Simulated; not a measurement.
# Glassy 56SnO2-44SiO2 (mol %) (855 atoms): geometry optimisation, part 2 of 2

Aim: bring glassy 56SnO2-44SiO2 (mol %) (855 atoms) to a nearby minimum of the energy and see what moves.

Kohn-Sham DFT, PBE, PAW (set soft_1), plane waves.

The cell: 160 Sn, 125 Si and 570 O. The quench rate of 500 K/ps far exceeds what a furnace or splat quench reaches. The network of bonds at the start is that of the classical potential that made the cell. Sampling is at Γ alone, for a cell whose shortest periodic width is 23 Å.

So far. Step 3 (Relaxation): The relaxation changed the energy by -46.6 meV/atom, and atoms moved by 0.25 Å r.m.s., 0.94 Å at most.

**5. Single point at the relaxed geometry**

One more single point at the end of the walk gives the fuller output and checks the residual forces.

The input, input.yaml:

```yaml
crystal:
  lattice:
    - [22.67873, 0.0, 0.0]
    - [0.0, 22.67873, 0.0]
    - [0.0, 0.0, 22.67873]
  atoms:
    - { symbol: Sn, position: [0.12502, 0.13139, 0.91722] }
    - { symbol: Sn, position: [0.51338, 0.74744, 0.57141] }
    - { symbol: Sn, position: [0.32744, 0.10651, 0.97699] }
    - { symbol: Sn, position: [0.74309, 0.41364, 0.97708] }
    - { symbol: Sn, position: [0.97491, 0.06043, 0.39038] }
    - { symbol: Sn, position: [0.12056, 0.08288, 0.38461] }
    - { symbol: Sn, position: [0.43066, 0.01581, 0.46843] }
    - { symbol: Sn, position: [0.51578, 0.52717, 0.87044] }
    - { symbol: Sn, position: [0.50385, 0.67758, 0.87435] }
    - { symbol: Sn, position: [0.48151, 0.7993, 0.97326] }
    - { symbol: Sn, position: [0.82756, 0.86702, 0.87684] }
    - { symbol: Sn, position: [0.50628, 0.90904, 0.54499] }
    - { symbol: Sn, position: [0.12355, 0.37087, 0.34875] }
    - { symbol: Sn, position: [0.88024, 0.89432, 0.73932] }
    - { symbol: Sn, position: [0.05612, 0.83675, 0.26216] }
    - { symbol: Sn, position: [0.24357, 0.43865, 0.63888] }
    - { symbol: Sn, position: [0.39146, 0.84454, 0.61645] }
    - { symbol: Sn, position: [0.40674, 0.33642, 0.37335] }
    - { symbol: Sn, position: [0.80199, 0.19033, 0.26636] }
    - { symbol: Sn, position: [0.84645, 0.20405, 0.88795] }
    - { symbol: Sn, position: [0.26951, 0.37908, 0.38585] }
    - { symbol: Sn, position: [0.93626, 0.13934, 0.768] }
    - { symbol: Sn, position: [0.17474, 0.52216, 0.35652] }
    - { symbol: Sn, position: [0.65209, 0.75984, 0.65416] }
    - { symbol: Sn, position: [0.01784, 0.51244, 0.72397] }
    - { symbol: Sn, position: [0.41863, 0.0709, 0.3368] }
    - { symbol: Sn, position: [0.65205, 0.61364, 0.40011] }
    - { symbol: Sn, position: [0.93988, 0.69778, 0.55487] }
    - { symbol: Sn, position: [0.65355, 0.19505, 0.08395] }
    - { symbol: Sn, position: [0.9019, 0.09589, 0.26626] }
    - { symbol: Sn, position: [0.75077, 0.40869, 0.51901] }
    - { symbol: Sn, position: [0.32822, 0.54797, 0.28416] }
    [... 817 atom lines left out ...]
    - { symbol: O, position: [0.65114, 0.94767, 0.68033] }
    - { symbol: O, position: [0.63498, 0.89812, 0.93925] }
    - { symbol: O, position: [0.57857, 0.04736, 0.41794] }
    - { symbol: O, position: [0.84717, 0.08452, 0.54562] }
    - { symbol: O, position: [0.94438, 0.75237, 0.99341] }
    - { symbol: O, position: [0.88983, 0.28223, 0.76006] }
kpoints:
  mp_grid: { grid: [1, 1, 1] }
hamiltonian:
  xc: pbe
  pseudopotentials: { kind: paw, paw: { folder: soft_1 } }
scf:
  occupations: { method: fixed }
output:
  forces: true
  stress: true
  populations: intrinsic
  dos:
    method: { smearing: { sigma: 0.1 } }
    de: 0.1
    projected: { site_lists: { O: [O], Si: [Si], Sn: [Sn] } }
  eigenvalues: true
  write_density: true
  write_potential: true
  volumetric_format: npy
  elf: true
```

Command:

```console
dft run input.yaml --threads 32 --pin off --max-ram 92160MiB --backend cuda --events-out ev --progress --plain --runs-dir out --max-vram 78GiB
```

Run time: 43 s. Hardware: 1 × NVIDIA GB200 with 32 threads of Arm Neoverse V2, shared host; peak memory 9.3 GiB.

That memory is the host's; the program planned up to 63.8 GiB on the GPU.

The program notes that the exchange-correlation potential is rough where the density is thin.

Read from the output:

* free energy: -1367035.4546 eV
* free energy per atom: -1598.8719 eV/atom
* SCF cycles: 15
* pressure: 0.3679 GPa
* r.m.s. force component: 0.01331 eV/Å
* longest force: 0.1358 eV/Å
* Fermi energy: 5.701 eV
* gap (highest filled to lowest empty level): 0.8461 eV

Intrinsic-atomic-orbital charges by element and coordination:

| element | coordination | atoms | mean charge (e) | spread | least | most |
| --- | --- | --- | --- | --- | --- | --- |
| O | all | 570 | -0.852 | 0.0197 | -0.914 | -0.787 |
| O | 2 | 331 | -0.860 | 0.0178 | -0.914 | -0.813 |
| O | 3 | 236 | -0.840 | 0.0162 | -0.876 | -0.787 |
| O | 4 | 3 | -0.838 | 0.0213 | -0.854 | -0.808 |
| Si | all | 125 | 1.64 | 0.0291 | 1.55 | 1.71 |
| Si | 4 | 123 | 1.64 | 0.0281 | 1.56 | 1.71 |
| Si | 5 | 2 | 1.58 | 0.0213 | 1.55 | 1.60 |
| Sn | all | 160 | 1.75 | 0.0321 | 1.69 | 1.83 |
| Sn | 4 | 9 | 1.77 | 0.0243 | 1.75 | 1.82 |
| Sn | 5 | 65 | 1.76 | 0.0295 | 1.70 | 1.83 |
| Sn | 6 | 83 | 1.75 | 0.0316 | 1.69 | 1.81 |
| Sn | 7 | 3 | 1.71 | 0.0096 | 1.70 | 1.72 |

States in the cell by windows of 1 eV, zero at the Fermi level; some projections on atomic orbitals stand beside the total:

| from (eV) | to (eV) | total | O p | Sn p | Sn s |
| --- | --- | --- | --- | --- | --- |
| -14 | -10 | 0.0 | 0.0 | 0.0 | 0.0 |
| -10 | -9 | 37.7 | 23.4 | 0.3 | 1.8 |
| -9 | -8 | 133.2 | 80.9 | 2.3 | 23.8 |
| -8 | -7 | 202.6 | 125.2 | 4.9 | 42.5 |
| -7 | -6 | 190.3 | 129.6 | 8.4 | 21.7 |
| -6 | -5 | 297.7 | 220.8 | 31.2 | 7.0 |
| -5 | -4 | 393.8 | 305.6 | 40.8 | 5.0 |
| -4 | -3 | 473.2 | 398.2 | 29.0 | 3.5 |
| -3 | -2 | 612.3 | 558.6 | 15.3 | 2.5 |
| -2 | -1 | 764.1 | 727.2 | 8.3 | 1.9 |
| -1 | 0 | 314.1 | 303.5 | 2.5 | 0.6 |
| 0 | 1 | 2.7 | 1.3 | 0.1 | 0.9 |
| 1 | 2 | 25.9 | 8.2 | 1.8 | 11.0 |
| 2 | 3 | 64.9 | 21.3 | 5.3 | 27.5 |
| 3 | 4 | 133.0 | 44.6 | 10.7 | 58.6 |
| 4 | 5 | 94.4 | 31.3 | 9.3 | 41.4 |

With fixed occupations the program's Fermi level is the highest filled level.

Between -23 and -14 eV lie 2740 more states.

Not all projections were asked for or kept, so they needn't add up to the total.

The levels nearest the highest filled one (over half full), pooled over k-points and spins:

| level less the highest filled one (eV) | occupation |
| --- | --- |
| -0.295 | 2 |
| -0.282 | 2 |
| -0.265 | 2 |
| -0.256 | 2 |
| -0.235 | 2 |
| 0 | 2 |
| 0.846 | 0 |
| 1.24 | 0 |
| 1.24 | 0 |
| 1.42 | 0 |
| 1.47 | 0 |
| 1.57 | 0 |

Mean intrinsic-atomic-orbital charges: O -0.85, Si +1.64, Sn +1.75 e. The largest share in the top eV of filled states is O p (98 % of the projected weight), and in the lowest eV of empty states Sn s (44 % of the projected weight).

The surroundings of O628, which has 4 bonded neighbours where the commonest count for O is 2, nearest first, numbered as they follow in the input and with coordinates relative to it.

| atom | x | y | z | distance (Å) | bonds | intrinsic-atomic-orbital charge (e) | Fx | Fy | Fz (eV/Å) |
| --- | --- | --- | --- | --- | --- | --- | --- | --- | --- |
| O628 | 0.00 | 0.00 | 0.00 | 0.00 | 4 | -0.81 | -0.004 | -0.004 | -0.007 |
| Si268 | -0.78 | 1.54 | -0.25 | 1.74 | 4 | 1.56 | 0.031 | -0.014 | 0.013 |
| Sn12 | 1.39 | -0.64 | -1.70 | 2.29 | 6 | 1.75 | -0.005 | -0.003 | 0.009 |
| Sn53 | 0.50 | -0.33 | 2.33 | 2.41 | 5 | 1.75 | -0.009 | -0.029 | -0.007 |
| Sn17 | -1.21 | -2.10 | -0.08 | 2.43 | 6 | 1.72 | 0.012 | 0.011 | 0.021 |
| O302 | -0.41 | 2.19 | 1.22 | 2.54 | 2 | -0.85 | 0.000 | 0.000 | -0.022 |
| O704 | -2.28 | 1.13 | -0.70 | 2.63 | 2 | -0.89 | -0.014 | 0.012 | -0.007 |
| O309 | 0.78 | -2.48 | -0.66 | 2.69 | 3 | -0.83 | -0.008 | -0.004 | -0.009 |
| O475 | -0.46 | -0.12 | -2.70 | 2.74 | 3 | -0.84 | -0.006 | 0.001 | -0.013 |
| O346 | -0.54 | -1.98 | 1.89 | 2.80 | 3 | -0.85 | -0.002 | 0.002 | 0.009 |
| O618 | -0.15 | 2.47 | -1.46 | 2.87 | 3 | -0.86 | -0.016 | 0.003 | 0.005 |
| O546 | 2.87 | -0.03 | -0.57 | 2.93 | 2 | -0.86 | 0.016 | -0.015 | 0.030 |

The column of bonds counts only the pairs O-Sn within 2.73 Å, O-Si within 2.16 Å; other neighbours, such as metal atoms beside each other in a compound, aren't counted, and periodic images can show an atom twice.

**6. Results**

```json
{"energy change in the relaxation": "-46.61 meV/atom", "r.m.s. displacement": "0.2463 Å", "largest displacement": "0.9367 Å", "free energy per atom": "-1598.8719 eV/atom", "pressure": "0.3679 GPa", "r.m.s. force component": "0.01331 eV/Å", "gap (highest filled to lowest empty level)": "0.8461 eV", "wall time of the 3 DFT runs": "9.8 min"}
```

In words: Relaxation lowers the energy by 46.6 meV/atom and moves atoms by 0.25 Å r.m.s.; the r.m.s. force component goes from 0.72 to 0.013 eV/Å. By the final cutoffs 11 of 1360 bonded pairs parted and 33 joined. The relaxation stopped at its limit, so this isn't yet a minimum. From the first step to the last the energy fell by 39.849 eV, and the largest move was 0.94 Å (O625). The relaxation was not finished: the largest force component stood at 0.13 eV/Å. The O-Sn bonds change most in mean length: from 2.059 Å (spread 0.132) to 2.094 Å (spread 0.130), and their number from 860 to 880. Counting bonds as in the table, 58 % of O atoms have 2, 98 % of Si atoms have 4 and 52 % of Sn atoms have 6 bonded neighbours. Counting bonds to Si alone, not to Sn, 20 % of the oxygens join two of these atoms and 49 % one; 31 % join none. The highest filled and lowest empty levels differ by 0.846 eV (at Γ alone); a semilocal functional tends to put such gaps too low. In a disordered cell it changes from sample to sample, and tail or defect levels can set it.

**Limits.** The starting topology of bonds comes from the classical model; in DFT 11 of its 1360 bonded pairs passed out of the cutoffs and 33 came within them.

[Logs are printed without paths, hosts, clocks, repeated set-up lines and the standing remarks that a program may print on its own settings, such as how far it seeks lower states.]

[Hosts, paths, dates, database ids (printed as entryN), source tags and the programs' standing remarks are cut or masked in the printed files.]
